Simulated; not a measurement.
# Sn wire along [100], 89 atoms a period, H-terminated: bands by functional

Wanted: the relaxed geometry and the bands of the Sn wire along [100], 89 atoms a period, H-terminated.

Method: DFT PBE, plane waves, PAW; relaxation of a wire's period; PAW set soft_1, in the first sound run; inputs show where later runs differ.

Most raw output is cut from this account.

## Step 1: Starting point

The cell holds 133 atoms: 89 Sn and 44 H. Its edges and angles: a = 32.096 Å, b = 32.096 Å, c = 6.650 Å, α = 90.0°, β = 90.0°, γ = 90.0°. Vacuum lies along a and b. The structure's axis is c.

## Step 2: Relaxation of atoms and period

Band widths follow the bond lengths, so the wire is relaxed first. The atoms and the third cell vector are free; the box across stays fixed as vacuum. A Fermi-Dirac smearing is set since the result may be a metal. The pressure printed is a third of the stress's trace over the whole box, vacuum included; only the stress along the axis is relaxed.

File input.yaml:

```yaml
crystal:
  lattice:
    - [32.096, 0.0, 0.0]
    - [0.0, 32.096, 0.0]
    - [0.0, 0.0, 6.65]
  atoms:
    - { symbol: Sn, position: [0.18920934, 0.396400267, 0.0] }
    - { symbol: Sn, position: [0.18920934, 0.603591194, 0.0] }
    - { symbol: Sn, position: [0.292804803, 0.292804803, 0.0] }
    - { symbol: Sn, position: [0.292804803, 0.499995731, 0.0] }
    - { symbol: Sn, position: [0.292804803, 0.707186658, 0.0] }
    - { symbol: Sn, position: [0.396400267, 0.18920934, 0.0] }
    - { symbol: Sn, position: [0.396400267, 0.396400267, 0.0] }
    - { symbol: Sn, position: [0.396400267, 0.603591194, 0.0] }
    - { symbol: Sn, position: [0.396400267, 0.810782121, 0.0] }
    - { symbol: Sn, position: [0.499995731, 0.292804803, 0.0] }
    - { symbol: Sn, position: [0.499995731, 0.499995731, 0.0] }
    - { symbol: Sn, position: [0.499995731, 0.707186658, 0.0] }
    - { symbol: Sn, position: [0.603591194, 0.18920934, 0.0] }
    - { symbol: Sn, position: [0.603591194, 0.396400267, 0.0] }
    - { symbol: Sn, position: [0.603591194, 0.603591194, 0.0] }
    - { symbol: Sn, position: [0.603591194, 0.810782121, 0.0] }
    - { symbol: Sn, position: [0.707186658, 0.292804803, 0.0] }
    - { symbol: Sn, position: [0.707186658, 0.499995731, 0.0] }
    - { symbol: Sn, position: [0.707186658, 0.707186658, 0.0] }
    - { symbol: Sn, position: [0.810782121, 0.396400267, 0.0] }
    - { symbol: Sn, position: [0.810782121, 0.603591194, 0.0] }
    - { symbol: H, position: [0.105932203, 0.520314058, 0.098065719] }
    - { symbol: H, position: [0.209527667, 0.209527667, 0.098065719] }
    - { symbol: H, position: [0.479677403, 0.894059258, 0.098065719] }
    - { symbol: H, position: [0.520314058, 0.105932203, 0.098065719] }
    - { symbol: H, position: [0.790463794, 0.790463794, 0.098065719] }
    - { symbol: H, position: [0.894059258, 0.479677403, 0.098065719] }
    - { symbol: H, position: [0.157729935, 0.364920862, 0.151934281] }
    - { symbol: H, position: [0.364920862, 0.157729935, 0.151934281] }
    - { symbol: H, position: [0.635070599, 0.842261526, 0.151934281] }
[... 97 atom lines left out ...]
    - { symbol: H, position: [0.105932203, 0.479677403, 0.901934281] }
    - { symbol: H, position: [0.209527667, 0.790463794, 0.901934281] }
    - { symbol: H, position: [0.479677403, 0.105932203, 0.901934281] }
    - { symbol: H, position: [0.520314058, 0.894059258, 0.901934281] }
    - { symbol: H, position: [0.790463794, 0.209527667, 0.901934281] }
    - { symbol: H, position: [0.894059258, 0.520314058, 0.901934281] }
kpoints:
  mp_grid: { grid: [1, 1, 13] }
scf:
  occupations: { method: fermi_dirac, width: 0.05 }
hamiltonian:
  xc: pbe
  pseudopotentials: { kind: paw, paw: { folder: soft_1 } }
relax:
  cell: { fix: [a, b, alpha, beta, gamma] }
  max_steps: 45
  f_tol: 0.03
```

On the command line:

```
dft run input.yaml --threads 16 --pin off --max-ram 61440MiB --backend cuda --events-out ev --progress --plain --runs-dir out --max-vram 78GiB
```

It took 2.2 min on 1 × NVIDIA GB200 with 16 threads of Arm Neoverse V2, shared host; peak memory 2.6 GiB.

Relaxation path:

```tsv
step	energy less that of the first step (eV)	largest force component (eV/Å)	pressure (GPa)	volume (Å³)
1	0.0000	0.2092	-0.23	6850.52
2	0.4792	0.7283	0.25	6838.73
3	-0.4060	0.0719	-0.08	6853.85
4	-0.5116	0.0401	-0.02	6852.65
5	-0.5881	0.0743	-0.01	6862.58
6	-0.5149	0.1544	0.02	6847.96
7	-0.6117	0.0058	0.00	6858.97
8	-0.6169	0.0260	0.00	6857.40
9	-0.6174	0.0260	0.00	6857.40
```

Relaxation steps 2, 6 were tried and not accepted.

Forces are held to the 8 operations that the run works with; a distortion that breaks them can't arise in this run.

```tsv
cell as run	before	after	change
c (Å)	6.650	6.657	+0.1 %
```

The atoms that moved most (Å, along periodic axes as changes of fractional coordinates times the final cell, across vacuum about the mean position):

```tsv
atom	dx	dy	dz	length
H61	0.150	0.230	0.305	0.411
H58	0.230	0.150	0.305	0.411
H98	0.230	-0.150	-0.305	0.411
H95	-0.150	0.230	-0.305	0.411
H100	0.150	-0.230	-0.305	0.411
H97	-0.230	0.150	-0.305	0.411
H54	-0.150	-0.230	0.305	0.411
H57	-0.230	-0.150	0.305	0.411
```

Numbers from this step:

- energy at zero smearing: -536841.0918 eV
- cell length along the wire: 6.657 Å

The cell's length comes to 6.657 Å with spin left out.

## Step 3: The wire at its relaxed period

This step: DFT PBE, plane waves, PAW; bands of a perfect wire; PAW set soft_1.

At the relaxed period the bands are computed along the axis; those that cross an energy going forward count the channels that a perfect wire would open there.

File input.yaml:

```yaml
crystal:
  lattice:
    - [32.096, 0.0, 0.0]
    - [0.0, 32.096, 0.0]
    - [0.0, 0.0, 6.6566797005]
  atoms:
    - { symbol: Sn, position: [0.190840165, 0.397969808, 0.993887429] }
    - { symbol: Sn, position: [0.190840165, 0.602030192, 0.006112571] }
    - { symbol: Sn, position: [0.293532737, 0.293532737, 0.004703229] }
    - { symbol: Sn, position: [0.293468721, 0.5, 0.0] }
    - { symbol: Sn, position: [0.293532737, 0.706467263, 0.995296771] }
    - { symbol: Sn, position: [0.397969808, 0.190840165, 0.993887429] }
    - { symbol: Sn, position: [0.396489982, 0.396489982, 0.999510304] }
    - { symbol: Sn, position: [0.396489982, 0.603510018, 0.000489696] }
    - { symbol: Sn, position: [0.397969808, 0.809159835, 0.006112571] }
    - { symbol: Sn, position: [0.5, 0.293468721, 0.0] }
    - { symbol: Sn, position: [0.5, 0.5, 0.0] }
    - { symbol: Sn, position: [0.5, 0.706531279, 0.0] }
    - { symbol: Sn, position: [0.602030192, 0.190840165, 0.006112571] }
    - { symbol: Sn, position: [0.603510018, 0.396489982, 0.000489696] }
    - { symbol: Sn, position: [0.603510018, 0.603510018, 0.999510304] }
    - { symbol: Sn, position: [0.602030192, 0.809159835, 0.993887429] }
    - { symbol: Sn, position: [0.706467263, 0.293532737, 0.995296771] }
    - { symbol: Sn, position: [0.706531279, 0.5, 0.0] }
    - { symbol: Sn, position: [0.706467263, 0.706467263, 0.004703229] }
    - { symbol: Sn, position: [0.809159835, 0.397969808, 0.006112571] }
    - { symbol: Sn, position: [0.809159835, 0.602030192, 0.993887429] }
    - { symbol: H, position: [0.102037167, 0.52706885, 0.135772172] }
    - { symbol: H, position: [0.211093976, 0.211093976, 0.106353077] }
    - { symbol: H, position: [0.47293115, 0.897962833, 0.135772172] }
    - { symbol: H, position: [0.52706885, 0.102037167, 0.135772172] }
    - { symbol: H, position: [0.788906024, 0.788906024, 0.106353077] }
    - { symbol: H, position: [0.897962833, 0.47293115, 0.135772172] }
    - { symbol: H, position: [0.158947978, 0.366877604, 0.143800139] }
    - { symbol: H, position: [0.366877604, 0.158947978, 0.143800139] }
    - { symbol: H, position: [0.633122396, 0.841052022, 0.143800139] }
[... 97 atom lines left out ...]
    - { symbol: H, position: [0.102037167, 0.47293115, 0.864227828] }
    - { symbol: H, position: [0.211093976, 0.788906024, 0.893646923] }
    - { symbol: H, position: [0.47293115, 0.102037167, 0.864227828] }
    - { symbol: H, position: [0.52706885, 0.897962833, 0.864227828] }
    - { symbol: H, position: [0.788906024, 0.211093976, 0.893646923] }
    - { symbol: H, position: [0.897962833, 0.52706885, 0.864227828] }
kpoints:
  mp_grid: { grid: [1, 1, 13] }
  band_path: { path: ["Γ", Z], npoints: 90 }
scf:
  occupations: { method: fermi_dirac, width: 0.05 }
hamiltonian:
  xc: pbe
  pseudopotentials: { kind: paw, paw: { folder: soft_1 } }
output:
  dos: { e_range: [-5, 4] }
  write_potential: true
  write_density: true
  volumetric_format: npy
```

The job ended after 2.7 min (1 × NVIDIA GB200 with 16 threads; peak memory 13 GiB; 7.4 min of CPU time).

Numbers from this step:

```
energy at zero smearing : -536841.0927 eV
band gap                : 0.4137 eV
```

Electronic bands along the path, in eV, zero at the Fermi level; v1 is the highest filled band, c1 the lowest empty one:

```tsv
point	v4	v3	v2	v1	c1	c2	c3	c4
Γ	-0.43	-0.43	-0.34	-0.23	0.19	1.00	1.00	1.11
halfway	-0.53	-0.51	-0.44	-0.44	0.72	0.76	0.76	0.77
Z	-1.01	-1.00	-0.98	-0.98	0.47	0.51	0.51	0.51
```

The gap is 0.414 eV, with spin left out.

The path shows a direct gap of 0.41 eV (valence top at Γ, conduction bottom at Γ).

## Step 4: Another level of theory, cutoff 500 eV, k-mesh 1×1×10

This step: DFT r2SCAN, plane waves, PAW; bands of a perfect wire at the PBE geometry; PAW set soft_1.

The atoms stay at the PBE geometry and the functional changes. r2SCAN also reads the kinetic-energy density; it often gives larger moments and wider gaps than PBE, at a higher cost. Against the first PBE run of this kind, the cutoff is 500 eV against 420 and the mesh along the wire has 10 points against 13.

input.yaml: that of step 3 with these lines changed.

```diff
@@ -44,3 +44,3 @@
 kpoints:
-  mp_grid: { grid: [1, 1, 13] }
+  mp_grid: { grid: [1, 1, 10] }
   band_path: { path: ["Γ", Z], npoints: 90 }
@@ -49,8 +49,3 @@
 hamiltonian:
-  xc: pbe
+  xc: r2scan
   pseudopotentials: { kind: paw, paw: { folder: soft_1 } }
-output:
-  dos: { e_range: [-5, 4] }
-  write_potential: true
-  write_density: true
-  volumetric_format: npy
```

Wall time 3.9 min (1 × NVIDIA GB200 with 16 threads); peak memory 9.6 GiB.

This step gave:

- energy at zero smearing: -538126.2974 eV
- band gap: 0.6663 eV

Electronic bands along the path, in eV, zero at the Fermi level; v1 is the highest filled band, c1 the lowest empty one:

```tsv
point	v4	v3	v2	v1	c1	c2	c3	c4
Γ	-0.54	-0.54	-0.48	-0.35	0.32	1.12	1.12	1.17
halfway	-0.67	-0.64	-0.57	-0.57	0.83	0.87	0.87	0.88
Z	-1.18	-1.17	-1.15	-1.15	0.58	0.61	0.61	0.61
```

The gap is 0.666 eV, against 0.414 eV under PBE at the relaxed period.

## Step 5: What came out

```yaml
cell_length_pbe: 6.657 Å
gap_pbe: 0.414 eV
gap_r2scan: 0.666 eV
```

What this shows: Under PBE the cell's length is 6.66 Å, and a gap of 0.41 eV makes it a semiconductor. At the relaxed period the wire is gapped under every functional, from 0.41 eV (PBE) to 0.67 eV (r2SCAN). Weak screening in one dimension makes quasiparticle gaps larger than the semilocal gaps, as a rule.

[Logs are printed without paths, hosts, clocks, repeated set-up lines and the standing remarks that a program may print on its own settings, such as how far it seeks lower states.]

[Hosts, paths, dates, database ids (printed as entryN), source tags and the programs' standing remarks are cut or masked in the printed files.]
